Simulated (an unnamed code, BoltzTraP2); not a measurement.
# Ga2SbP (invented, CuAu-ordered zincblende type): band edges, effective masses and transport

Wanted: the gap, valleys, effective masses and constant-relaxation-time transport of Ga2SbP (invented, CuAu-ordered zincblende type).

Program: the unnamed code. Level of theory: DFT PBEsol, scalar-relativistic, plane waves, PAW. Results are calculated unless marked as measured.

This is a report of a sequence of runs, with most program output left out.

### 1. The structure

The structure is tetragonal, space group P-4m2 (No. 115). Conventional cell: a = 4.050 Å, b = 4.050 Å, c = 5.727 Å, α = 90.00°, β = 90.00°, γ = 90.00°. Nearest to P lie 4 Ga at 2.48 Å. Nearest to Sb lie 4 Ga at 2.48 Å. Nearest to Ga lie 2 Sb at 2.48 Å and 2 P at 2.48 Å. Farther neighbours are not listed.

### 2. A first look on a coarse mesh

A coarse mesh with broad smearing shows cheaply whether there is a gap and how far the cell is from rest. The later settings follow from it.

input.yaml reads:

```yaml
crystal:
  lattice:
    - [4.04982, 0.0, 0.0]
    - [0.0, 4.04982, 0.0]
    - [0.0, 0.0, 5.72731]
  atoms:
    - { symbol: P, position: [0.0, 0.0, 0.0] }
    - { symbol: Sb, position: [0.5, 0.5, 0.5] }
    - { symbol: Ga, position: [0.0, 0.5, 0.25] }
    - { symbol: Ga, position: [0.5, 0.0, 0.75] }
kpoints:
  mp_grid: { grid: [4, 4, 4] }
hamiltonian:
  xc: pbesol
scf:
  occupations: { method: gaussian, width: 0.1 }
output:
  forces: true
  stress: true
  eigenvalues: true
```

Command:

```console
$ dft run input.yaml --threads 2 --pin off --max-ram 5120MiB --backend cpu --events-out ev --progress --plain --runs-dir out
```

It took 1.2 s on 2 threads of Intel Xeon 6975P-C (Granite Rapids), shared host; peak memory 0.41 GiB; 2.3 s of CPU time.

A gap read on the k-mesh alone can miss the band edges.

Numbers from this step:

- free energy: -14634.8424 eV
- pressure: 3.287 GPa
- energy per atom: -3658.7106 eV
- volume per atom: 23.48 Å³
- VBM k: 0, 0, 0
- CBM k: 0, -0.5, -0.5
- gap on the ground-state mesh: 0.5238 eV
- direct gap on the ground-state mesh: 0.7334 eV

Force by atom:

```
atom  x (eV/Å)  y (eV/Å)  z (eV/Å)  size
  P1      0.00      0.00      0.00  0.00
 Sb2      0.00      0.00      0.00  0.00
 Ga3      0.00      0.00     -2.09  2.09
 Ga4      0.00      0.00      2.09  2.09
```

The cell starts compressed (3.3 GPa), and the mesh shows a gap of 0.52 eV.

### 3. Rough relaxation

The start is far from rest, so a rough relaxation on the coarse mesh comes first.

Changes to input.yaml since step 2:

```diff
@@ -11,3 +11,3 @@
 kpoints:
-  mp_grid: { grid: [4, 4, 4] }
+  mp_grid: { grid: [6, 6, 4] }
 hamiltonian:
@@ -20 +20,6 @@
   eigenvalues: true
+relax:
+  adjacent_minimum: "off"
+  f_tol: 0.05
+  max_steps: 80
+  cell: { stress_tol: 0.5 }
```

Run time: 11 s. Hardware: 2 threads; peak memory 0.45 GiB.

The steps of the relaxation:

```
step  energy less that of the first step (eV)  largest force component (eV/Å)  pressure (GPa)  volume (Å³)
   1                                   0.0000                          2.0983            3.18        93.93
   2                                  -0.3060                          0.4811           -1.09        97.82
   3                                  -0.3321                          0.0607           -0.36        96.77
   4                                  -0.3336                          0.0130           -0.04        96.31
  5*                                  -0.3341                          0.0131           -0.04        96.31
```

Relaxation steps marked * repeat the geometry before them on a plane-wave basis chosen anew for their cell, so energy and pressure can jump there.

Forces are held to the 8 operations that the run works with; a distortion that breaks them can't arise in this run.

```
conventional cell, symmetrised  before  after  change
                         a (Å)   4.050  4.080  +0.8 %
                         b (Å)   4.050  4.080  +0.8 %
                         c (Å)   5.727  5.784  +1.0 %
              volume (Å³/atom)   23.48  24.08  +2.5 %
```

The atoms that moved most (Å, as changes of fractional coordinates times the final cell):

```
atom     dx     dy      dz  length
 Ga4  0.000  0.000   0.153   0.153
 Ga3  0.000  0.000  -0.153   0.153
```

The relaxed structure:

```cif
data_structure
_symmetry_space_group_name_H-M 'P 1'
_symmetry_Int_Tables_number 1
_cell_length_a 4.0804
_cell_length_b 4.0804
_cell_length_c 5.7845
_cell_angle_alpha 90.000
_cell_angle_beta 90.000
_cell_angle_gamma 90.000
_cell_volume 96.31
loop_
_atom_site_label
_atom_site_type_symbol
_atom_site_fract_x
_atom_site_fract_y
_atom_site_fract_z
_atom_site_occupancy
P1 P 0.00000 0.00000 0.00000 1
Sb2 Sb 0.50000 0.50000 0.50000 1
Ga3 Ga 0.00000 0.50000 0.22356 1
Ga4 Ga 0.50000 0.00000 0.77644 1
```

Numbers from this step:

| Item | Value |
| --- | --- |
| free energy | -14635.2883 eV |
| energy at zero smearing | -14635.2879 eV |
| smearing term TS | 9.58e-4 eV |
| pressure | -0.03509 GPa |
| energy per atom | -3658.8220 eV |
| volume per atom | 24.08 Å³ |
| CBM k | 0, 0, 0 |
| gap on the ground-state mesh | 0.1030 eV |
| direct gap on the ground-state mesh | 0.1030 eV |

The relaxation ends with a largest force component of 0.013 eV/Å and a pressure of -0.04 GPa.

### 4. Relaxing the structure

Band edges move by tens of meV for each per cent of volume, so cell and ions are relaxed before anything is read from the bands.

input.yaml reads:

```yaml
crystal:
  lattice:
    - [4.0804334531, 0.0, 0.0]
    - [0.0, 4.0804334531, 0.0]
    - [0.0, 0.0, 5.78449711]
  atoms:
    - { symbol: P, position: [0.0, 0.0, 0.0] }
    - { symbol: Sb, position: [0.5, 0.5, 0.5] }
    - { symbol: Ga, position: [0.0, 0.5, 0.2235622905] }
    - { symbol: Ga, position: [0.5, 0.0, 0.7764377095] }
kpoints:
  mp_grid: { grid: [10, 10, 6] }
hamiltonian:
  xc: pbesol
scf:
  occupations: { method: gaussian, width: 0.01 }
output:
  forces: true
  stress: true
  eigenvalues: true
relax:
  adjacent_minimum: "off"
  f_tol: 0.005
  max_steps: 80
  cell: { stress_tol: 0.05 }
```

The job ended after 17 s (2 threads; peak memory 0.56 GiB).

Relaxation path:

```
step  energy less that of the first step (eV)  largest force component (eV/Å)  pressure (GPa)  volume (Å³)
   1                                   0.0000                          0.0086           -0.04        96.31
   2                                  -0.0001                          0.0014           -0.02        96.27
  3*                                  -0.0001                          0.0015           -0.02        96.27
```

Relaxation steps marked * repeat the geometry before them on a plane-wave basis chosen anew for their cell, so energy and pressure can jump there.

The run keeps the 8 symmetry operations that it works with, so distortions that break them were not tested.

```
conventional cell, symmetrised  before  after  change
                         a (Å)   4.080  4.075  -0.1 %
                         b (Å)   4.080  4.075  -0.1 %
                         c (Å)   5.784  5.796  +0.2 %
              volume (Å³/atom)   24.08  24.07  -0.0 %
```

This step gave:

```yaml
free_energy: -14635.3072 eV
pressure: -0.01804 GPa
energy_per_atom: -3658.8268 eV
volume_per_atom: 24.07 Å³
gap_on_the_ground_state_mesh: 0.09774 eV
direct_gap_on_the_ground_state_mesh: 0.09774 eV
```

The cell shrank by 0.0 % in volume.

### 5. Tight relaxation

The runs that follow take small differences, which need a base closer to rest than an ordinary relaxation gives.

input.yaml, the sections that differ from step 4:

```yaml
crystal:
  lattice:
    - [4.0754068033, 0.0, 0.0]
    - [0.0, 4.0754068033, 0.0]
    - [0.0, 0.0, 5.7962837541]
  atoms:
    - { symbol: P, position: [0.0, 0.0, 0.0] }
    - { symbol: Sb, position: [0.5, 0.5, 0.5] }
    - { symbol: Ga, position: [0.0, 0.5, 0.2234816181] }
    - { symbol: Ga, position: [0.5, 0.0, 0.7765183819] }
relax:
  adjacent_minimum: "off"
  f_tol: 0.001
  max_steps: 60
  cell: { stress_tol: 0.01 }
# kpoints, hamiltonian, scf, output: as in step 4
```

Run time: 18 s. Hardware: 2 threads; peak memory 0.56 GiB; 35 s of CPU time.

Little changed from the start: no atom moved by 0.005 Å and no cell edge by 0.1 %.

Numbers from this step:

* pressure: -8.80e-4 GPa
* volume per atom: 24.06 Å³
* gap on the ground-state mesh: 0.09879 eV
* direct gap on the ground-state mesh: 0.09879 eV

Between step 4 and this run (other force threshold) the value for the gap on the ground-state mesh moves from 0.0977 eV to 0.0988 eV.

### 6. Bands over the whole zone

A mesh of 14×14×10 points at fixed density shows where the extrema lie and feeds the interpolation.

input.yaml reads:

```yaml
crystal:
  lattice:
    - [4.0754586524, 0.0, 0.0]
    - [0.0, 4.0754586524, 0.0]
    - [0.0, 0.0, 5.7945981368]
  atoms:
    - { symbol: P, position: [0.0, 0.0, 0.0] }
    - { symbol: Sb, position: [0.5, 0.5, 0.5] }
    - { symbol: Ga, position: [0.0, 0.5, 0.2234669371] }
    - { symbol: Ga, position: [0.5, 0.0, 0.7765330629] }
kpoints:
  mp_grid: { grid: [10, 10, 6] }
  band_path:
    path:
      - [[0.0, 0.0, 0.0], [0.0, 0.5, 0.0], [0.5, 0.5, 0.0], [0.0, 0.0, 0.0], [0.0, 0.0, 0.5], [0.0, 0.5, 0.5], [0.5, 0.5, 0.5], [0.0, 0.0, 0.5]]
      - [[0.0, 0.5, 0.0], [0.0, 0.5, 0.5]]
      - [[0.5, 0.5, 0.0], [0.5, 0.5, 0.5]]
    npoints: 8
hamiltonian:
  xc: pbesol
scf:
  occupations: { method: gaussian, width: 0.01 }
  n_extra_bands: 10
output:
  eigenvalues: true
  boltztrap: { nscf_kmesh: [14, 14, 10] }
checkpoint:
  read: start.run
  write: ck
  compress: false
  write_wavefunctions: false
  write_every: 100000
```

Run time: 16 s. Hardware: 2 threads; peak memory 0.64 GiB; 33 s of CPU time.

Numbers from this step:

| Item | Value |
| --- | --- |
| gap on the ground-state mesh | 0.09878 eV |
| direct gap on the ground-state mesh | 0.09878 eV |

The electronic bands at the labelled points (eV, zero at the Fermi level of the run; v1 is the highest filled band, c1 the lowest empty one):

```
    point     v4     v3     v2     v1    c1    c2    c3    c4
        Γ  -3.11  -0.31  -0.05  -0.05  0.05  0.81  1.60  3.04
  halfway  -3.04  -2.76  -1.67  -0.28  0.99  2.32  3.36  3.50
        X  -3.68  -3.56  -2.23  -0.73  1.52  2.97  4.37  4.48
  halfway  -3.36  -3.31  -3.07  -2.30  1.86  2.04  2.48  3.00
        M  -3.22  -2.92  -2.92  -2.58  0.69  0.98  0.98  1.38
  halfway  -3.90  -3.34  -1.97  -1.84  1.34  2.53  3.73  4.30
        Γ  -3.11  -0.31  -0.05  -0.05  0.05  0.81  1.60  3.04
  halfway  -2.92  -2.13  -0.66  -0.66  0.66  1.42  2.24  3.03
        Z  -2.65  -2.65  -1.24  -1.24  0.87  1.47  2.68  3.46
  halfway  -2.44  -2.27  -1.82  -0.94  1.28  2.33  3.31  3.60
        R  -2.19  -1.50  -1.37  -0.58  0.19  1.06  3.52  3.74
  halfway  -3.87  -3.04  -2.23  -2.20  2.19  2.69  3.45  3.58
        A  -3.77  -3.77  -3.66  -3.55  3.81  3.81  3.97  4.31
  halfway  -3.84  -3.36  -1.67  -1.29  2.11  2.17  4.23  4.37
        Z  -2.65  -2.65  -1.24  -1.24  0.87  1.47  2.68  3.46
jump to X  -3.68  -3.56  -2.23  -0.73  1.52  2.97  4.37  4.48
  halfway  -2.62  -2.58  -2.21  -0.66  1.09  2.24  3.63  3.97
        R  -2.19  -1.50  -1.37  -0.58  0.19  1.06  3.52  3.74
jump to M  -3.22  -2.92  -2.92  -2.58  0.69  0.98  0.98  1.38
  halfway  -3.46  -3.39  -3.39  -3.14  1.98  2.05  2.05  2.24
        A  -3.77  -3.77  -3.66  -3.55  3.81  3.81  3.97  4.31
```

On this path the gap is direct, 0.10 eV, with the valence top at Γ and the conduction bottom at Γ.

### 7. Curvature at the band edges

The curvature is taken from levels at small steps around each extremum, in 13 directions and at two step lengths.

input.yaml, the sections that differ from step 6:

```yaml
kpoints:
  mp_grid: { grid: [10, 10, 6] }
output:
  eigenvalues: true
  eigenstates:
    kpoints:
      - [0.0, 0.0, 0.0]
      - [0.005189035, 0.0, 0.0]
      - [0.0, 0.005189035, 0.0]
      - [0.0, 0.0, 0.007377911]
      - [0.003669202, 0.003669202, 0.0]
      - [0.003669202, -0.003669202, 0.0]
      - [0.003669202, 0.0, 0.005216971]
      - [0.003669202, 0.0, -0.005216971]
      [... 257 more points cut here ...]
# crystal, hamiltonian, scf, checkpoint: as in step 6
```

Run time: 18 s. Hardware: 2 threads; peak memory 0.71 GiB.

Numbers from this step:

```
gap                             : 0.0988 eV
least direct gap at the extrema : 0.0988 eV
```

Principal masses from central differences at 0.008 and 0.03 1/Å; none where several bands meet, where no mass tensor could be fitted or where the gap at the point is too small for a parabola. Band extrema:

```
      band  point    k1    k2    k3  valleys in the zone  degeneracy  E - E_VBM (eV)  direct gap there (eV)  m1 (m_e)  m2 (m_e)  m3 (m_e)  DOS mass of one valley (m_e)  conductivity mass (m_e)  non-parabolicity (1/eV)
conduction      Γ     0     0     0                    1           1          0.0988                 0.0988         -         -         -                             -                        -                        -
conduction      R     0  -0.5  -0.5                    2           1          0.2378                 0.7682     0.119     0.154     0.229                         0.161                    0.156                        1
conduction      M  -0.5  -0.5     0                    1           1          0.7391                  3.274     0.177     0.391     0.391                           0.3                    0.278                        -
   valence      Γ     0     0     0                    1           2               0                 0.0988         -         -         -                             -                        -                        -
   valence      R     0  -0.5  -0.5                    2           1         -0.5304                 0.7682    0.0756      1.12      2.81                         0.619                    0.207                      1.1
```

Cartesian directions of the cell. Directional masses, by row:

```
      band  point  branch from the edge  offset from the edge (eV)  m along 100 (m_e)  m along 010 (m_e)  m along 001 (m_e)  m along 110 (m_e)  m along 101 (m_e)  m along 011 (m_e)  m along 111 (m_e)
conduction      R                     1                          0              0.119              0.229              0.155              0.156              0.134              0.185              0.156
conduction      M                     1                          0               0.39               0.39              0.176               0.39              0.243              0.243              0.279
   valence      Γ                     1                          0               2.87               2.87               0.33              0.281              0.591              0.591              0.295
   valence      R                     1                          0             0.0756               1.12               2.79              0.142              0.147               1.61              0.207
```

Band alignment, in eV, zero at the valence-band maximum:

```
              energy (eV)
conduction Γ         0.10
conduction R         0.24
conduction M         0.74
   valence Γ         0.00
   valence Γ         0.00
   valence R        -0.53
```

The refined gap is 0.099 eV, within a few meV of the value on the ground-state mesh. Spin–orbit coupling is left out, and with these heavy atoms it can move the edges and change the masses.

(Continued in part 2 of 3.)

[Launcher and loader lines and one remark on files are left out of these logs.]

[Logs are printed without paths, hosts, clocks, repeated set-up lines and the standing remarks that a program may print on its own settings, such as how far it seeks lower states.]

[Hosts, paths, dates, database ids (printed as entryN), source tags and the programs' standing remarks are cut or masked in the printed files.]
